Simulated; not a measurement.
# The 2H-TiBr2 monolayer under a gate

How does the 2H-TiBr2 monolayer take up charge from its gate?

Program: an electronic-structure code. Level of theory: plane-wave DFT, PBE-D3(BJ), built-in PAW. Results are calculated unless marked as measured.

## (1) Set-up

The cell holds 3 atoms: 2 Br and 1 Ti. Its edges and angles: a = 3.614 Å, b = 3.614 Å, c = 38.152 Å, α = 90.0°, β = 90.0°, γ = 120.0°. Vacuum lies along c.

## (2) Relaxing the slab

The starting cell is a guess, so the in-plane lattice and the atoms are relaxed first, with the slab cut off from its images along the normal.

input.yaml reads:

```yaml
crystal:
  lattice:
    - [3.61416, 0.0, 0.0]
    - [-1.80708, 3.1299543733, 0.0]
    - [0.0, 0.0, 38.151647035]
  atoms:
    - { symbol: Br, position: [0.3333333333, 0.6666666667, 0.4534535556] }
    - { symbol: Ti, position: [0.0, 0.0, 0.5] }
    - { symbol: Br, position: [0.3333333333, 0.6666666667, 0.5465464444] }
  periodic: [true, true, false]
kpoints:
  mp_grid: { grid: [12, 12, 1] }
hamiltonian:
  xc: pbe
  dispersion: d3bj
scf:
  occupations: { method: fermi_dirac, width: 0.05 }
  convergence: { dr2_threshold: 1.0e-09 }
relax:
  f_tol: 0.004
  max_steps: 90
  cell: {}
output:
  write_potential: true
  write_density: true
  volumetric_format: npy
```

Run with:

```console
$ dft run input.yaml --threads 4 --pin off --max-ram 6144MiB --backend cpu --events-out ev --progress --plain --runs-dir out
```

Numbers of over 12 decimals in the logs are rounded to 6 here.

Log:

```text
Warning: relax.cell: scf.convergence.dr2_threshold = 1e-9 eV is looser than the 1.6335675269e-10 eV advised for a relaxation that steers and ends on the stress (1e-10 eV for each atom of the cell: 3, times the square of relax.cell.stress_2d_tol = 0.05 N/m over 13.6 Å (the atoms' height at the walk's start and 5 Å past either face), 3.690e-2 GPa, over a crystal's default 0.05). What an SCF threshold leaves in a stress goes as its square root, and in the free energy as the threshold itself, and one threshold admits the most on a small cell: [figures from the program's tests cut] Set scf.convergence.dr2_threshold to 1.6335675269e-10 eV or tighter. [rest of the remark cut]
Engine: dft, x86_64-unknown-linux-gnu
Pseudopotentials: kind: paw
Pseudopotential: Br, paw, valence charge 7, recommended cutoff 420 eV (normal), Br.paw
Pseudopotential: Ti, paw, valence charge 12, recommended cutoff 420 eV (normal), Ti.paw
Functional definition: PBE
  parameter kappa = 0.804
  parameter beta = 0.066725
  exchange = pbe_x(kappa = kappa, mu = beta*pi^2/3)
  correlation = pbe_c(beta = beta)
Crystal: 3 atoms, lattice volume = 431.577 Å³
Basis set: ecut = 420 eV, 8323 PW (Γ), exchange–correlation on 50×50×512 points (8 copies of the dense FFT grid, shifted against one another)
Bands: 17, of which v1, the nominal top of the filled ones, is band 13 counted from 1 (12 counted from 0)
Symmetry: 12 space group operations
Space group: P-6m2 (ITA 187), of the structure as read, at distance tolerance 7.6e-5 Å
k-points: 19 of 144 (time reversal used)
Non-local potential: Br, projectors of the file, l = 0: 2, l = 1: 2, l = 2: 2
Non-local potential: Ti, projectors of the file, l = 0: 3, l = 1: 2, l = 2: 3, l = 3: 1
PAW form: soft (Blöchl's): semilocal exchange-correlation on the pseudo side does not see the compensation charge
PAW one-centre angular grid: Br, 110 points (default); XC on 64 Gauss nodes
PAW one-centre angular grid: Ti, 590 points (default); XC on 64 Gauss nodes
Initial density: superposition of atomic densities (neutral atoms: chi_scale 0, normalization atom), corrected by the library's trained network
Initial wavefunctions: pseudopotential atomic-orbital guess
Functional: x = pbe(κ = 0.804, μ = 0.219515), c = pbe(β = 0.066725)
SCF iter   1: F=—  HF=-8069.938523 eV  |F-HF|=—  |Δ(HF+E_count)|=         —  Δρ=1.73e-3  dr2=7.45e-3  ethr=1.77e-3  ⟨swp⟩=12.9  Hψ=2628  notcnv=0
preconditioner: auto → Resta (q_TF=auto, 1.708 Å⁻¹)  ε∞=1.9  [insulator: Δε(μ)=0.665 eV  Ē_g=7.803 eV  σ=0.050 eV  W_gap=1.00  n_scr=20 (ndim 8)  ℏωp=7.6 eV  f_vac=0.801  D(μ)=0.01/eV (n_scr^D=0)  ε∞_Penn≈1.9  vacuum switching on, ρ_ref=4.4e-3 e/Å³]
SCF iter   2: F=—  HF=-8069.941741 eV  |F-HF|=—  |Δ(HF+E_count)|=   3.22e-3  Δρ=9.77e-4  dr2=3.92e-3  ethr=2.87e-5  ⟨swp⟩=3.6  Hψ=983  notcnv=0
SCF iter   3: F=—  HF=-8069.942863 eV  |F-HF|=—  |Δ(HF+E_count)|=   1.12e-3  Δρ=7.00e-4  dr2=2.87e-3  ethr=1.51e-5  ⟨swp⟩=2.6  Hψ=624  notcnv=0
SCF iter   4: F=—  HF=-8069.943006 eV  |F-HF|=—  |Δ(HF+E_count)|=   1.44e-4  Δρ=1.50e-4  dr2=3.46e-5  ethr=1.10e-5  ⟨swp⟩=2.8  Hψ=537  notcnv=0
SCF iter   5: F=—  HF=-8069.943168 eV  |F-HF|=—  |Δ(HF+E_count)|=   1.62e-4  Δρ=4.57e-5  dr2=9.67e-6  ethr=1.33e-7  ⟨swp⟩=3.2  Hψ=707  notcnv=0
SCF iter   6: F=—  HF=-8069.943175 eV  |F-HF|=—  |Δ(HF+E_count)|=   7.00e-6  Δρ=1.19e-5  dr2=9.15e-7  ethr=3.72e-8  ⟨swp⟩=3.2  Hψ=652  notcnv=0
SCF iter   7: F=—  HF=-8069.943252 eV  |F-HF|=—  |Δ(HF+E_count)|=   7.64e-5  Δρ=3.50e-6  dr2=6.05e-8  ethr=3.52e-9  ⟨swp⟩=2.8  Hψ=468  notcnv=0
SCF iter   8: F=—  HF=-8069.943252 eV  |F-HF|=—  |Δ(HF+E_count)|=   1.01e-7  Δρ=1.12e-6  dr2=6.07e-9  ethr=2.33e-10  ⟨swp⟩=2.3  Hψ=602  notcnv=0
SCF iter   9: F=-8069.943252 eV  HF=-8069.943252 eV  |F-HF|=3.73e-10  |Δ(HF+E_count)|=  5.40e-10  Δρ=1.35e-7  dr2=6.32e-11  ethr=3.85e-12  ⟨swp⟩=12.6  Hψ=2767  notcnv=0
SCF 1 converged in 9 iterations: F = -8069.943252 eV  dr2 = 6.32e-11
  greatest PAW one-centre occupation: 0.999 electrons in one spin orbital (limit 2), on the Ti atom at site 1 (counted from 0), in its partial waves of l = 0
relax step   1: F+E_penalty+E_count = -8069.94325162 eV  Δ(F+E_penalty+E_count) = +0.000e0 eV  max|allowed force component| = 9.683e-1 eV/Å  Δτ_max = 0.0000 Å  P = -5.049 N/m  Ω = 431.577 Å³  fix = [c, alpha, beta]  reactions: c -0.000 N/m  (9 SCF iters, accepted)
Crystal: 3 atoms, lattice volume = 415.592 Å³
Basis set: ecut = 420 eV, 8029 PW (Γ), exchange–correlation on 50×50×512 points (8 copies of the dense FFT grid, shifted against one another)
Initial density: handed on by an earlier stage of this run
Initial wavefunctions: those handed on with the density
iter 1 solved again at ethr=1.74e-3 eV; its pass at ethr=3.10e-3 eV (dr2=4.54e-1 eV) is discarded
SCF iter   1: F=—  HF=-8070.184387 eV  |F-HF|=—  |Δ(HF+E_count)|=         —  Δρ=6.55e-3  dr2=4.57e-1  ethr=1.74e-3  ⟨swp⟩=1.7  Hψ=3280  notcnv=0
preconditioner: auto → Resta (q_TF=auto, 1.719 Å⁻¹)  ε∞=1.9  [insulator: Δε(μ)=0.591 eV  Ē_g=8.210 eV  σ=0.050 eV  W_gap=0.99  n_scr=20 (ndim 8)  ℏωp=7.7 eV  f_vac=0.810  D(μ)=0.00/eV (n_scr^D=0)  ε∞_Penn≈1.9  vacuum switching on, ρ_ref=4.9e-3 e/Å³]
SCF iter   2: F=—  HF=-8070.175326 eV  |F-HF|=—  |Δ(HF+E_count)|=   9.06e-3  Δρ=6.75e-3  dr2=3.55e-1  ethr=1.74e-3  ⟨swp⟩=3.6  Hψ=754  notcnv=0
SCF iter   3: F=—  HF=-8070.105477 eV  |F-HF|=—  |Δ(HF+E_count)|=   6.98e-2  Δρ=1.47e-3  dr2=6.32e-3  ethr=1.37e-3  ⟨swp⟩=2.8  Hψ=609  notcnv=0
SCF iter   4: F=—  HF=-8070.107425 eV  |F-HF|=—  |Δ(HF+E_count)|=   1.95e-3  Δρ=9.22e-4  dr2=7.36e-3  ethr=2.43e-5  ⟨swp⟩=3.1  Hψ=785  notcnv=0
SCF iter   5: F=—  HF=-8070.106165 eV  |F-HF|=—  |Δ(HF+E_count)|=   1.26e-3  Δρ=2.20e-4  dr2=2.30e-4  ethr=2.43e-5  ⟨swp⟩=2.8  Hψ=560  notcnv=0
SCF iter   6: F=—  HF=-8070.106137 eV  |F-HF|=—  |Δ(HF+E_count)|=   2.79e-5  Δρ=1.39e-4  dr2=9.59e-5  ethr=8.85e-7  ⟨swp⟩=3.2  Hψ=677  notcnv=0
SCF iter   7: F=—  HF=-8070.106134 eV  |F-HF|=—  |Δ(HF+E_count)|=   3.52e-6  Δρ=5.08e-5  dr2=1.17e-5  ethr=3.69e-7  ⟨swp⟩=2.4  Hψ=410  notcnv=0
SCF iter   8: F=—  HF=-8070.106129 eV  |F-HF|=—  |Δ(HF+E_count)|=   4.15e-6  Δρ=3.76e-6  dr2=6.85e-8  ethr=4.48e-8  ⟨swp⟩=2.8  Hψ=599  notcnv=0
SCF iter   9: F=—  HF=-8070.106204 eV  |F-HF|=—  |Δ(HF+E_count)|=   7.48e-5  Δρ=1.33e-6  dr2=1.03e-8  ethr=2.64e-10  ⟨swp⟩=3.4  Hψ=714  notcnv=0
SCF iter  10: F=-8070.106204 eV  HF=-8070.106204 eV  |F-HF|=8.82e-11  |Δ(HF+E_count)|=  9.17e-10  Δρ=2.62e-7  dr2=3.05e-10  ethr=3.85e-12  ⟨swp⟩=10.7  Hψ=3011  notcnv=0
SCF 2 converged in 10 iterations: F = -8070.106204 eV  dr2 = 3.05e-10
relax step   2: F+E_penalty+E_count = -8070.10620418 eV  Δ(F+E_penalty+E_count) = -1.630e-1 eV  max|allowed force component| = 8.279e-1 eV/Å  Δτ_max = 0.1936 Å  P = -1.860 N/m  Ω = 415.592 Å³  energy of the carried Pulay correction = +2.234e-4 eV  fix = [c, alpha, beta]  reactions: c -0.000 N/m  (10 SCF iters, accepted)
Crystal: 3 atoms, lattice volume = 396.424 Å³
Basis set: ecut = 420 eV, 7729 PW (Γ), exchange–correlation on 50×50×512 points (8 copies of the dense FFT grid, shifted against one another)
iter 1 solved again at ethr=1.17e-4 eV; its pass at ethr=3.10e-3 eV (dr2=3.03e-2 eV) is discarded
SCF iter   1: F=—  HF=-8070.237966 eV  |F-HF|=—  |Δ(HF+E_count)|=         —  Δρ=2.56e-3  dr2=3.12e-2  ethr=1.17e-4  ⟨swp⟩=2.8  Hψ=3373  notcnv=0
preconditioner: auto → Resta (q_TF=auto, 1.733 Å⁻¹)  ε∞=1.9  [insulator: Δε(μ)=0.855 eV  Ē_g=8.519 eV  σ=0.050 eV  W_gap=1.00  n_scr=20 (ndim 8)  ℏωp=7.9 eV  f_vac=0.802  D(μ)=0.00/eV (n_scr^D=0)  ε∞_Penn≈1.9  vacuum switching on, ρ_ref=5.3e-3 e/Å³]
SCF iter   2: F=—  HF=-8070.234978 eV  |F-HF|=—  |Δ(HF+E_count)|=   2.99e-3  Δρ=1.70e-3  dr2=2.04e-2  ethr=1.17e-4  ⟨swp⟩=3.5  Hψ=701  notcnv=0
SCF iter   3: F=—  HF=-8070.231922 eV  |F-HF|=—  |Δ(HF+E_count)|=   3.06e-3  Δρ=8.42e-4  dr2=3.35e-3  ethr=7.85e-5  ⟨swp⟩=3.4  Hψ=747  notcnv=0
SCF iter   4: F=—  HF=-8070.231487 eV  |F-HF|=—  |Δ(HF+E_count)|=   4.35e-4  Δρ=3.08e-4  dr2=3.52e-4  ethr=1.29e-5  ⟨swp⟩=2.3  Hψ=561  notcnv=0
SCF iter   5: F=—  HF=-8070.231461 eV  |F-HF|=—  |Δ(HF+E_count)|=   2.60e-5  Δρ=5.51e-5  dr2=8.60e-6  ethr=1.35e-6  ⟨swp⟩=3.2  Hψ=609  notcnv=0
SCF iter   6: F=—  HF=-8070.231492 eV  |F-HF|=—  |Δ(HF+E_count)|=   3.09e-5  Δρ=1.64e-5  dr2=1.86e-6  ethr=3.31e-8  ⟨swp⟩=2.7  Hψ=658  notcnv=0
SCF iter   7: F=—  HF=-8070.231563 eV  |F-HF|=—  |Δ(HF+E_count)|=   7.10e-5  Δρ=3.88e-6  dr2=9.37e-8  ethr=7.14e-9  ⟨swp⟩=2.8  Hψ=518  notcnv=0
SCF iter   8: F=—  HF=-8070.231563 eV  |F-HF|=—  |Δ(HF+E_count)|=   1.77e-8  Δρ=7.20e-7  dr2=1.48e-9  ethr=3.61e-10  ⟨swp⟩=3.1  Hψ=668  notcnv=0
SCF iter   9: F=-8070.231563 eV  HF=-8070.231563 eV  |F-HF|=2.58e-10  |Δ(HF+E_count)|=  3.79e-10  Δρ=2.92e-7  dr2=2.72e-10  ethr=3.85e-12  ⟨swp⟩=11.9  Hψ=2674  notcnv=0
SCF 3 converged in 9 iterations: F = -8070.231563 eV  dr2 = 2.72e-10
relax step   3: F+E_penalty+E_count = -8070.23156289 eV  Δ(F+E_penalty+E_count) = -1.254e-1 eV  max|allowed force component| = 4.852e-2 eV/Å  Δτ_max = 0.1048 Å  P = -1.139 N/m  Ω = 396.424 Å³  energy of the carried Pulay correction = +5.027e-4 eV  fix = [c, alpha, beta]  reactions: c -0.000 N/m  (9 SCF iters, accepted)
[...]
relax step   4: F+E_penalty+E_count = -8070.24034892 eV  Δ(F+E_penalty+E_count) = -8.786e-3 eV  max|allowed force component| = 5.058e-3 eV/Å  Δτ_max = 0.0068 Å  P = +0.131 N/m  Ω = 385.924 Å³  energy of the carried Pulay correction = +6.612e-4 eV  fix = [c, alpha, beta]  reactions: c +0.000 N/m  (8 SCF iters, accepted)
[...]
relax step   5: F+E_penalty+E_count = -8070.24043811 eV  Δ(F+E_penalty+E_count) = -8.920e-5 eV  max|allowed force component| = 4.347e-4 eV/Å  Δτ_max = 0.0007 Å  P = -0.007 N/m  Ω = 386.995 Å³  energy of the carried Pulay correction = +6.448e-4 eV  fix = [c, alpha, beta]  reactions: c -0.000 N/m  (7 SCF iters, accepted)
Basis set: ecut = 420 eV, 7543 PW (Γ), exchange–correlation on 48×48×512 points (8 copies of the dense FFT grid, shifted against one another)
Initial wavefunctions: pseudopotential atomic-orbital guess (no wavefunctions were taken with the density)
iter 1 solved again at ethr=1.31e-7 eV; its pass at ethr=3.10e-3 eV (dr2=3.41e-5 eV) is discarded
SCF iter   1: F=—  HF=-8070.239482 eV  |F-HF|=—  |Δ(HF+E_count)|=         —  Δρ=3.90e-5  dr2=7.53e-7  ethr=1.31e-7  ⟨swp⟩=6.8  Hψ=4569  notcnv=0
preconditioner: auto → Resta (q_TF=auto, 1.740 Å⁻¹)  ε∞=1.9  [insulator: Δε(μ)=0.814 eV  Ē_g=8.517 eV  σ=0.050 eV  W_gap=1.00  n_scr=20 (ndim 8)  ℏωp=8.0 eV  f_vac=0.803  D(μ)=0.00/eV (n_scr^D=0)  ε∞_Penn≈1.9  vacuum switching on, ρ_ref=5.3e-3 e/Å³]
SCF iter   2: F=—  HF=-8070.239519 eV  |F-HF|=—  |Δ(HF+E_count)|=   3.70e-5  Δρ=1.97e-5  dr2=2.11e-7  ethr=2.90e-9  ⟨swp⟩=3.5  Hψ=747  notcnv=0
SCF iter   3: F=—  HF=-8070.239520 eV  |F-HF|=—  |Δ(HF+E_count)|=   6.98e-7  Δρ=6.16e-6  dr2=1.81e-7  ethr=8.10e-10  ⟨swp⟩=3.6  Hψ=644  notcnv=0
SCF iter   4: F=—  HF=-8070.239520 eV  |F-HF|=—  |Δ(HF+E_count)|=   1.90e-8  Δρ=2.06e-6  dr2=2.74e-8  ethr=6.98e-10  ⟨swp⟩=3.2  Hψ=578  notcnv=0
SCF iter   5: F=-8070.239520 eV  HF=-8070.239520 eV  |F-HF|=7.86e-10  |Δ(HF+E_count)|=   1.17e-9  Δρ=6.41e-7  dr2=5.75e-10  ethr=3.85e-12  ⟨swp⟩=12.8  Hψ=3152  notcnv=0
SCF 6 converged in 5 iterations: F = -8070.239520 eV  dr2 = 5.75e-10
relax step   6: F+E_penalty+E_count = -8070.23951969 eV  Δ(F+E_penalty+E_count) = +9.184e-4 eV  max|allowed force component| = 3.010e-4 eV/Å  Δτ_max = 0.0000 Å  P = -0.001 N/m  Ω = 386.995 Å³  fix = [c, alpha, beta]  reactions: c -0.000 N/m  stress off target by 1.06e-3 N/m on what of the cell is left free  SCF on the basis re-selected at this cell (its energy is not comparable with the rows above)  (5 SCF iters)
basis re-selected at this cell: Δ(F+E_penalty+E_count) = +9.184e-4 eV, ΔP = +0.006 N/m vs the last step (what re-selecting the basis moved, of the pressure what is left beyond the Pulay correction that the steps carried, after the strain that the cell walked since its last selection, with what the two solves' SCF thresholds leave and, on support functions, any second-order correction that the steps lacked; it is no measure of the basis error at this ecutwfc). The dense FFT grid was sized anew with the basis: this SCF ran on 24×24×256 points, the steps before it on 25×25×256, so part of this shift can come from that change (see relax.cell in the input reference). [rest of the remark cut]
SCF converged after 5 iterations
Free energy (F): -8070.239520 eV
Harris-Foulkes:  -8070.239520 eV  (|F-HF|=7.86e-10)
Internal energy: -8070.239488 eV  (E = F + TS)
E sigma→0 (E₀):  -8070.239504 eV
Entropy (-TS):   -0.000031 eV (-0.010 meV/atom)
Fermi energy:    -3.494041 eV
--- Per-component energies (eV) ---
  E_band       = -545.061757
  E_kinetic    = 541.054667
  E_local      = -49550.689672  (includes V_loc(G=0)·N_el)
  E_nonlocal   = 150.306009
  E_hartree    = 24419.560541
  E_xc         = -627.082881
  E_vxc        = -330.090246  (∫ρ·V_xc dr)
  E_paw        = -5541.554401  (= ΣΔE_a)
  E_vpaw       = -194.765550  (= ΣTr[D̂ρ^β])
  E_aug_tail   = 0.000101  (compensation charges beyond the density's cutoff)
  E_ewald      = 22539.000390
  E_disp       = -0.834243  (pairwise vdW)
  E_smearing   = -0.000031  (= −TS)
  E_closure    = 0.000000  (closes the sum)
  Σ components = -8070.239520   (vs F -8070.239520, Δ=0.00e0)
--- Forces (eV/Å), atoms counted from 1 ---
  atom   1  Br    -0.00000000    -0.00000000     0.00030099
  atom   2  Ti    -0.00000000     0.00000000    -0.00000000
  atom   3  Br    -0.00000000    -0.00000000    -0.00030099
  max |Σ_I F_I| component: 6.25e-17 eV/Å
--- 2D stress c σ (N/m, compression-positive) ---
       -0.001057       0.000000       0.000000
        0.000000      -0.001057      -0.000000
        0.000000      -0.000000      -0.000000
  P = ½ c Tr σ = -0.0011 N/m
--- Band table (eV; the first three rows and the last of 19) ---
  k-point 0: bands = [... 9 lower, -7.1909, -6.7793, -6.7793, -4.1444, -2.8297, -2.8297, -2.6808, -2.6808]
  k-point 1: bands = [... 9 lower, -7.2066, -7.0558, -6.8880, -4.1544, -2.9143, -2.8308, -2.7223, -2.5918]
  k-point 2: bands = [... 9 lower, -7.6858, -7.2547, -7.1572, -4.2406, -2.9937, -2.8065, -2.7084, -2.3838]
  k-point 18: bands = [... 9 lower, -9.3093, -9.2016, -7.9154, -3.8419, -2.7900, -2.3169, -2.0267, -1.6052]
  the weakly bound empty levels are not read free of the cell's end (no_gap_told)
--- Relaxed structure (5 steps of the walk, 5 accepted, 1 SCFs on fresh bases) ---
  F+E_penalty+E_count = -8070.23951969 eV   max|allowed force component| = 3.010e-4 eV/Å   (the final SCF, on the basis selected at the relaxed cell)
  cell:  # Å, volume = 386.9953 Å³
    - [3.422401, 0.0, 0]
    - [-1.711200, 2.963886, 0]
    - [0, 0, 38.151647035]
  atoms:
    - { symbol: Br, position: [0.333333, 0.666667, 0.455622] }
    - { symbol: Ti, position: [0, -2.878355989888597e-17, 0.5] }
    - { symbol: Br, position: [0.333333, 0.666667, 0.544378] }
```

It took 16 s on 4 threads of AMD EPYC 7R13 (Zen 3), shared host; peak memory 0.76 GiB; 61 s of CPU time.

Step by step:

```
step  energy less that of the first step (eV)  largest force component (eV/Å)  volume (Å³)
   1                                   0.0000                          0.9683       431.58
   2                                  -0.1630                          0.8279       415.59
   3                                  -0.2883                          0.0485       396.42
   4                                  -0.2971                          0.0051       385.92
   5                                  -0.2972                          0.0004       387.00
  6*                                  -0.2963                          0.0003       387.00
```

Relaxation steps marked * repeat the geometry before them on a plane-wave basis chosen anew for their cell, so energy and pressure can jump there.

Forces are held to the 12 operations that the run works with; a distortion that breaks them can't arise in this run.

```
cell as run  before  after  change
      a (Å)   3.614  3.422  -5.3 %
      b (Å)   3.614  3.422  -5.3 %
```

The atoms that moved most (Å, along periodic axes as changes of fractional coordinates times the final cell, across vacuum about the mean position):

```
atom     dx     dy      dz  length
 Br1  0.000  0.000   0.083   0.083
 Br3  0.000  0.000  -0.083   0.083
```

Final coordinates:

```xyz
3
Lattice="3.4224 0.0000 0.0000 -1.7112 2.9639 0.0000 0.0000 0.0000 38.1516" Properties=species:S:1:pos:R:3
Br    0.0000    1.9759   17.3827
Ti    0.0000    0.0000   19.0758
Br    0.0000    1.9759   20.7689
```

The lattice constant a goes from 3.614 to 3.422 Å.

[end of part 1 of 3]

[Logs are printed without paths, hosts, clocks, repeated set-up lines and the standing remarks that a program may print on its own settings, such as how far it seeks lower states.]

[Hosts, paths, dates, database ids (printed as entryN), source tags and the programs' standing remarks are cut or masked in the printed files.]

[Maps of the electrostatic potential energy from the program leave out the sawtooth potential of an applied field or a dipole correction, so their vacuum need not be flat; planar profiles and work functions include it.]
